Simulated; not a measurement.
# How well the gap of ZrSe2/ZrSe2 (1T multilayer) can be computed

The study climbs from cheap functionals to G0W0 on ZrSe2/ZrSe2 (1T multilayer) and then asks what each convergence step is worth.

Calculated with an electronic-structure code; density functionals, hybrids, G0W0, plane waves, PAW.

This is a report of a sequence of runs, with most program output left out.

In doubt: masses and optical values from hybrid runs of this build are listed as unsure (step 8), which bears on the screening that GW takes from such a start.

## (1) The structure

The cell holds 6 atoms: 2 Zr and 4 Se. Its edges and angles: a = 3.790 Å, b = 3.790 Å, c = 46.000 Å, α = 90.0°, β = 90.0°, γ = 120.0°. Regions: layer 1 (ZrSe2), 3 atoms (1 Zr and 2 Se); layer 2 (ZrSe2), 3 atoms (1 Zr and 2 Se). Vacuum lies along c.

The start is a generated structure, not a measured one. The default PAW set here is soft_2. Its files were made with PBE. The Coulomb interaction is cut off across the vacuum.

## (2) Relaxing the structure

Gaps follow bond lengths, so the structure is brought to rest first.

This step: DFT, LDA, plane waves, PAW.

Input file input.yaml:

```yaml
crystal:
  lattice:
    - [3.79, 0.0, 0.0]
    - [-1.895, 3.2822362803, 0.0]
    - [0.0, 0.0, 46.0]
  atoms:
    - { symbol: Zr, position: [0.0, 0.0, 0.4319565218] }
    - { symbol: Se, position: [0.3333333333, 0.6666666667, 0.4663043478] }
    - { symbol: Se, position: [0.6666666667, 0.3333333333, 0.3976086956] }
    - { symbol: Zr, position: [0.0, 0.0, 0.5680434782] }
    - { symbol: Se, position: [0.3333333333, 0.6666666667, 0.6023913044] }
    - { symbol: Se, position: [0.6666666667, 0.3333333333, 0.5336956522] }
  periodic: [true, true, false]
kpoints:
  mp_grid: { grid: [6, 6, 1] }
hamiltonian:
  xc: lda
scf:
  occupations: { method: fermi_dirac, width: 0.02 }
relax:
  f_tol: 0.01
  max_steps: 100
  cell: {}
output:
  write_density: true
  write_potential: true
  elf: true
  volumetric_format: npy
```

The run is started by

```
$ dft run input.yaml --threads 4 --pin off --max-ram 17510MiB --backend cpu --events-out ev --progress --plain --runs-dir out
```

The job ended after 24 s (4 threads of Arm Neoverse V1, shared host; peak memory 1.1 GiB; 94 s of CPU time).

The steps of the relaxation:

```tsv
step	energy less that of the first step (eV)	largest force component (eV/Å)	volume (Å³)
1	0.0000	0.4967	572.23
2	0.0162	0.8793	547.32
3	-0.1135	0.1276	548.77
4	-0.1201	0.0112	549.35
5	-0.1204	0.0226	549.11
6	-0.1205	0.0009	549.06
7*	-0.1195	0.0008	549.06
```

Relaxation steps marked * repeat the geometry before them on a plane-wave basis chosen anew for their cell, so energy and pressure can jump there. Relaxation step 2 was tried and not accepted.

The run keeps the 12 symmetry operations that it works with, so distortions that break them were not tested.

```tsv
cell as run	before	after	change
a (Å)	3.790	3.712	-2.0 %
b (Å)	3.790	3.712	-2.0 %
```

The atoms that moved most (Å, along periodic axes as changes of fractional coordinates times the final cell, across vacuum about the mean position):

```tsv
atom	dx	dy	dz	length
Se3	0.000	0.000	0.170	0.170
Se5	0.000	0.000	-0.170	0.170
Zr4	0.000	0.000	-0.155	0.155
Zr1	0.000	0.000	0.155	0.155
Se2	0.000	0.000	0.147	0.147
Se6	0.000	0.000	-0.147	0.147
```

The relaxed structure:

```cif
data_structure
_symmetry_space_group_name_H-M 'P 1'
_symmetry_Int_Tables_number 1
_cell_length_a 3.7125
_cell_length_b 3.7125
_cell_length_c 46.0000
_cell_angle_alpha 90.000
_cell_angle_beta 90.000
_cell_angle_gamma 120.000
_cell_volume 549.06
loop_
_atom_site_label
_atom_site_type_symbol
_atom_site_fract_x
_atom_site_fract_y
_atom_site_fract_z
_atom_site_occupancy
Zr1 Zr 0.00000 0.00000 0.43532 1
Se2 Se 0.33333 0.66667 0.46950 1
Se3 Se 0.66667 0.33333 0.40130 1
Zr4 Zr 0.00000 0.00000 0.56468 1
Se5 Se 0.33333 0.66667 0.59870 1
Se6 Se 0.66667 0.33333 0.53050 1
```

## (3) LDA bands

Levels along a band path, at the cheap level, show where the edges lie and whether the meshes to come will hold them.

The cell differs from the one that the last finished run ended in (c 46.000 → 41.400 Å).

Input file input.yaml:

```yaml
crystal:
  lattice:
    - [3.7124920231, 0.0, 0.0]
    - [-1.8562460115, 3.2151124033, 0.0]
    - [0.0, 0.0, 41.4]
  atoms:
    - { symbol: Zr, position: [0.0, 0.0, 0.4281324749] }
    - { symbol: Se, position: [0.3333333333, 0.6666666667, 0.4661134961] }
    - { symbol: Se, position: [0.6666666667, 0.3333333333, 0.3903370596] }
    - { symbol: Zr, position: [0.0, 0.0, 0.5718675251] }
    - { symbol: Se, position: [0.3333333333, 0.6666666667, 0.6096629404] }
    - { symbol: Se, position: [0.6666666667, 0.3333333333, 0.5338865039] }
  periodic: [true, true, false]
kpoints:
  mp_grid: { grid: [6, 6, 1] }
  band_path:
    path:
      - [0, 0, 0]
      - [0.5, 0, 0]
      - [0.3333333333333, 0.3333333333333, 0]
      - [0, 0, 0]
    npoints: 10
hamiltonian:
  xc: lda
scf:
  occupations: { method: fermi_dirac, width: 0.02 }
  n_extra_bands: 6
output:
  eigenvalues: true
  forces: true
  stress: true
  write_density: true
  write_potential: true
  elf: true
  volumetric_format: npy
```

The job ended after 7.8 s (4 threads; peak memory 1 GiB; 30 s of CPU time).

This step gave:

```yaml
filled_bands: 44
gap: 0.1689 eV
valence_top_at: Γ
conduction_bottom_at: M
least_direct_gap: 0.9541 eV
cell_height: 41.4 Å
thickness_between_outer_atoms: 9.080 Å
ionisation_potential_top_face: 5.638 eV
electron_affinity_top_face: 5.469 eV
```

The gap is indirect, with the least direct gap 0.79 eV higher.

The electronic bands at the labelled points (eV, zero at the top of the highest nominally filled band):

```tsv
point	band 41	band 42	band 43	band 44	band 45	band 46	band 47	band 48
Γ	-0.15	-0.15	0.00	0.00	0.95	0.95	0.98	0.98
halfway	-1.20	-1.19	-1.01	-0.70	0.62	0.68	2.13	2.20
M	-2.06	-1.30	-1.29	-1.03	0.17	0.30	2.61	2.62
halfway	-2.44	-2.11	-1.86	-1.56	0.97	1.20	2.53	2.56
K	-2.41	-2.21	-2.21	-1.96	1.77	1.80	2.19	2.19
halfway	-1.94	-1.91	-1.05	-0.89	1.17	1.30	1.62	1.83
Γ	-0.15	-0.15	0.00	0.00	0.95	0.95	0.98	0.98
```

ELF in the ca plane at fractional y = 0.000, with atoms of Zr within 0.2 Å of it. It is the smooth field of the valence electrons, not physical close to the nuclei.

Ten even steps from '0' (0.00) to '9' (0.77), each cell a mean:
```
00000000000000000001116967931110000111397696
00000000000000000123323899623331001333269983
00000000000000001357763233247763003677423323
00000000000000014689997312489985115899842137
00000000000000025799998533699996116999963358
00000000000000024789998423689986116899863248
00000000000000012578885211368874114788631125
00000000000000001245542577425542002455247752
00000000000000000012215999921210000121299995
00000000000000000000017925940000000000495297
```
Columns run along c (16.0 Å, from fractional 0.22 to 0.60 of the cell), rows up along a (3.7 Å). Atoms in or near the plane, at fractional coordinates: Zr at (0.43, 0.00), Zr at (0.57, 0.00).

Valence density in the ca plane at fractional y = 0.000, with atoms of Zr within 0.2 Å of it. It is the smooth field of the valence electrons, not physical close to the nuclei.

Values in e/Å³, 6 rows by 16 columns, each cell a mean:
```
0.0 0.0 0.0 0.0 0.0 0.0 0.0 0.1 2.2 2.4 0.1 0.0 0.0 0.1 2.4 2.2
0.0 0.0 0.0 0.0 0.0 0.0 0.1 0.2 0.4 0.5 0.2 0.1 0.1 0.2 0.5 0.4
0.0 0.0 0.0 0.0 0.0 0.0 0.1 0.4 0.2 0.2 0.4 0.1 0.1 0.4 0.2 0.2
0.0 0.0 0.0 0.0 0.0 0.0 0.1 0.3 0.2 0.2 0.3 0.1 0.1 0.3 0.2 0.2
0.0 0.0 0.0 0.0 0.0 0.0 0.1 0.2 0.9 0.9 0.2 0.1 0.1 0.2 0.9 0.9
0.0 0.0 0.0 0.0 0.0 0.0 0.0 0.1 2.6 2.7 0.1 0.0 0.0 0.1 2.7 2.6
```
Columns run along c (16.0 Å, from fractional 0.22 to 0.60 of the cell), rows up along a (3.7 Å). Atoms in or near the plane, at fractional coordinates: Zr at (0.43, 0.00), Zr at (0.57, 0.00).

## (4) LDA+SOC

Spin-orbit coupling can split or shift the edges; a non-collinear run measures by how much.

This step: DFT, LDA with spin-orbit coupling, plane waves, PAW.

input.yaml, the sections that differ from step 3:

```yaml
kpoints:
  mp_grid: { grid: [6, 6, 1] }
  band_path:
    path: [[0.0, 0.0, 0.0], [0.5, 0.0, 0.0], [0.3333333333, 0.3333333333, 0.0]]
    npoints: 1
scf:
  occupations: { method: fermi_dirac, width: 0.02 }
  n_extra_bands: 12
magnetization:
  noncollinear: true
  spin_orbit: true
output:
  eigenvalues: true
  forces: true
  stress: true
# crystal, hamiltonian: as in step 3
```

It took 42 s on 4 threads; peak memory 3 GiB.

Numbers from this step:

```
gap                             : 0.01564 eV
valence top at                  : Γ
conduction bottom at            : M
least direct gap                : 0.7982 eV
ionisation potential (top face) : 5.479 eV
electron affinity (top face)    : 5.464 eV
```

The gap by band count is 0.02 eV. The coupling has all but closed it or inverted the bands, so the difference from LDA may be no measure of the shift.

## (5) HSE06

The screened hybrid is the usual rung above semilocal functionals: a quarter of exact exchange, cut off beyond a few ångström.

This step: DFT, HSE06, plane waves, PAW.

input.yaml, as its differences from that of step 4:

```diff
@@ -19,12 +19,11 @@
 hamiltonian:
-  xc: lda
+  xc: hse06
 scf:
-  occupations: { method: fermi_dirac, width: 0.02 }
-  n_extra_bands: 12
-magnetization:
-  noncollinear: true
-  spin_orbit: true
+  occupations: { method: fixed }
+  n_extra_bands: 6
 output:
   eigenvalues: true
-  forces: true
-  stress: true
+  write_density: true
+  write_potential: true
+  elf: true
+  volumetric_format: npy
```

Wall time 2.8 min (4 threads); peak memory 8.9 GiB.

This step gave:

```yaml
gap: 0.8827 eV
valence_top_at: Γ
conduction_bottom_at: M
least_direct_gap: 1.774 eV
ionisation_potential_top_face: 5.957 eV
electron_affinity_top_face: 5.074 eV
```

The gap stands +0.71 eV against LDA.

## (6) G0W0, 6×6×1 mesh, 242 empty bands, screening to 36 eV

Now the one-shot GW correction: screening in the RPA, then the self-energy of the levels asked for.

This step: G0W0 on LDA, plane waves, PAW.

input.yaml, as its differences from that of step 5:

```diff
@@ -15,15 +15,11 @@
   mp_grid: { grid: [6, 6, 1] }
-  band_path:
-    path: [[0.0, 0.0, 0.0], [0.5, 0.0, 0.0], [0.3333333333, 0.3333333333, 0.0]]
-    npoints: 1
 hamiltonian:
-  xc: hse06
+  xc: lda
 scf:
   occupations: { method: fixed }
-  n_extra_bands: 6
-output:
-  eigenvalues: true
-  write_density: true
-  write_potential: true
-  elf: true
-  volumetric_format: npy
+gw:
+  n_empty_bands: 242
+  ecut_chi: 36
+  qp_bands: [v2, c2]
+  qp_kpoints: band_edges
+  screening: { model: contour_deformation }
```

Run time: 1.8 min. Hardware: 4 threads; peak memory 2.1 GiB; 7 min of CPU time.

This step gave:

```yaml
bands_summed: 286
plane_waves_in_the_screening_matrix: 227
g0w0_gap_on_the_mesh: 0.6822 eV
k_of_the_valence_top: 0, 0, 0
k_of_the_conduction_bottom: 0, -0.5, 0
starting_gap_on_the_mesh: 0.1683 eV
least_direct_g0w0_gap_on_the_computed_points: 1.613 eV
```

The gap on the mesh goes from 0.17 eV to 0.68 eV, a correction of +0.51 eV. Between the two edge states, bare exchange in place of the xc potential would open the gap by 6.01 eV, and correlation takes back 5.50 eV.

## (7) G0W0, 6×6×1 mesh, 588 empty bands, screening to 65 eV

Bands and screening cutoff are moved together, since each hides the error of the other.

input.yaml, as its differences from that of step 6:

```diff
@@ -19,5 +19,6 @@
   occupations: { method: fixed }
+  convergence: { dr2_threshold: 1.0e-10 }
 gw:
-  n_empty_bands: 242
-  ecut_chi: 36
+  n_empty_bands: 588
+  ecut_chi: 65.0
   qp_bands: [v2, c2]
```

It took 7.9 min on 4 threads; peak memory 4.8 GiB; 31 min of CPU time.

This step gave:

- bands summed: 632
- plane waves in the screening matrix: 625
- q-points in the mesh: 36
- G0W0 gap on the mesh: 0.7732 eV
- k of the valence top: 0, 0, 0
- k of the conduction bottom: 0, -0.5, 0
- starting gap on the mesh: 0.1683 eV
- Z at the valence top: 0.7094
- Z at the conduction bottom: 0.7016
- least direct G0W0 gap on the computed points: 1.695 eV

Against the run with 6×6×1 mesh, 242 empty bands, screening to 36 eV, the gap moves by +0.09 eV.

Limits: finite bands, cutoff and mesh; coarse mesh for a sheet; no spin-orbit coupling. v1 is the top filled band, c1 the lowest empty one. The levels before and after the correction (eV, zero at the valence-band top of each column):

```tsv
	conduction bottom	valence top
Kohn-Sham	0.17	0.00
G0W0	0.77	0.00
```

```tsv
	level	occupation	energy (eV)
Kohn-Sham	Γ v2-v1	2	0.000
Kohn-Sham	Γ c1-c2	0	0.953
Kohn-Sham	(0 -0.5 0) v2	2	-1.286
Kohn-Sham	(0 -0.5 0) v1	2	-1.033
Kohn-Sham	(0 -0.5 0) c1	0	0.168
Kohn-Sham	(0 -0.5 0) c2	0	0.301
G0W0	Γ v2-v1	2	0.000
G0W0	Γ c1-c2	0	1.695
G0W0	(0 -0.5 0) v2	2	-1.385
G0W0	(0 -0.5 0) v1	2	-1.140
G0W0	(0 -0.5 0) c1	0	0.773
G0W0	(0 -0.5 0) c2	0	0.922
```

The parts of the quasiparticle energy at the two band edges (eV; QP = start + Σx + Σc − Vxc):

```tsv
run	edge	start	Σx	Σc	Vxc	Z	QP
286 bands	valence top	-5.64	-17.57	1.70	-16.19	0.72	-5.32
286 bands	conduction bottom	-5.47	-10.30	-3.80	-14.92	0.71	-4.64
632 bands	valence top	-5.64	-17.57	1.39	-16.19	0.71	-5.63
632 bands	conduction bottom	-5.47	-10.30	-4.02	-14.92	0.70	-4.86
```

## (8) G0W0@HSE06, 6×6×1 mesh, 273 empty bands, screening to 39 eV

The same correction from a different start measures what one shot leaves open. Bands and cutoff are not those of the step before, so part of the change comes from them.

This step: G0W0 on HSE06, plane waves, PAW.

input.yaml, as its differences from that of step 7:

```diff
@@ -16,9 +16,8 @@
 hamiltonian:
-  xc: lda
+  xc: hse06
 scf:
   occupations: { method: fixed }
-  convergence: { dr2_threshold: 1.0e-10 }
 gw:
-  n_empty_bands: 588
-  ecut_chi: 65.0
+  n_empty_bands: 273
+  ecut_chi: 39
   qp_bands: [v2, c2]
```

Elapsed: 12 min, on 4 threads; peak memory 9.9 GiB.

This step gave:

```yaml
bands_summed: 317
plane_waves_in_the_screening_matrix: 241
g0w0_gap_on_the_mesh: 1.101 eV
k_of_the_valence_top: 0, 0, 0
k_of_the_conduction_bottom: 0, -0.5, 0
starting_gap_on_the_mesh: 0.8827 eV
least_direct_g0w0_gap_on_the_computed_points: 2.070 eV
```

Against the run with 6×6×1 mesh, 588 empty bands, screening to 65 eV on LDA, the gap moves by +0.33 eV, while the start moved by +0.71 eV.

## (9) The ladder

Times are wall times on 4 threads of Arm Neoverse V1, shared host, good to a factor of about two. G0W0 rows are gaps on the mesh, lowered by the amount that the mesh misses the start's edges, a rough step that assumes the same correction there.

```tsv
level	gap (eV)	least direct gap (eV)	time
LDA	0.17	0.95	7.8 s
LDA+SOC	0.02	0.80	42 s
HSE06	0.88	1.77	2.8 min
G0W0@LDA (242 empty bands)	0.68	-	1.8 min
G0W0@LDA (588 empty bands)	0.77	-	7.9 min
G0W0@HSE06 (273 empty bands)	1.10	-	12 min
```

## (10) Adding up the best estimate

```tsv
term	eV	running total (eV)
G0W0 on the mesh, top rung	0.773	0.773
to the limit, by a line in one over the bands through the two top rungs	+0.075	0.849
spin-orbit change, from LDA	−0.153	0.695
```

## (11) Outcome

* LDA gap: 0.17 eV, indirect
* HSE06: 0.88 eV
* G0W0, top rung on the mesh: 0.77 eV
* best estimate, G0W0@LDA with spin-orbit change: 0.70 eV
* GW settings of the top rung: 6×6×1 mesh, 588 empty bands, screening to 65 eV
* known limits: one-shot GW, static lattice; one k mesh, untested; coarse mesh for a sheet

The best estimate for G0W0@LDA is 0.70 eV, indirect by LDA+SOC, against 0.02 eV at the start (both with spin-orbit coupling). The limit rests on the two highest rungs, unchecked by another pair. Among the functionals HSE06 comes nearest: +0.03 eV from the estimate without its spin-orbit term (0.85 eV). All runs took 25 min, 84 % of it in G0W0. The mesh in the plane is coarse for a sheet; gap and any exciton binding can still move on denser ones.

[Paths, hosts, dates, memory and timing lines, banners, echoed tables and standing remarks are left out of the program output.]

[Logs are printed without paths, hosts, clocks, repeated set-up lines and the standing remarks that a program may print on its own settings, such as how far it seeks lower states.]

[Runs of the session that timed out or met a known fault of the program may be left out.]

[Cells called generated may have been cut or substituted from an entry of the Crystallography Open Database or the Materials Project.]

[Hosts, paths, dates, database ids (printed as entryN), source tags and the programs' standing remarks are cut or masked in the printed files.]
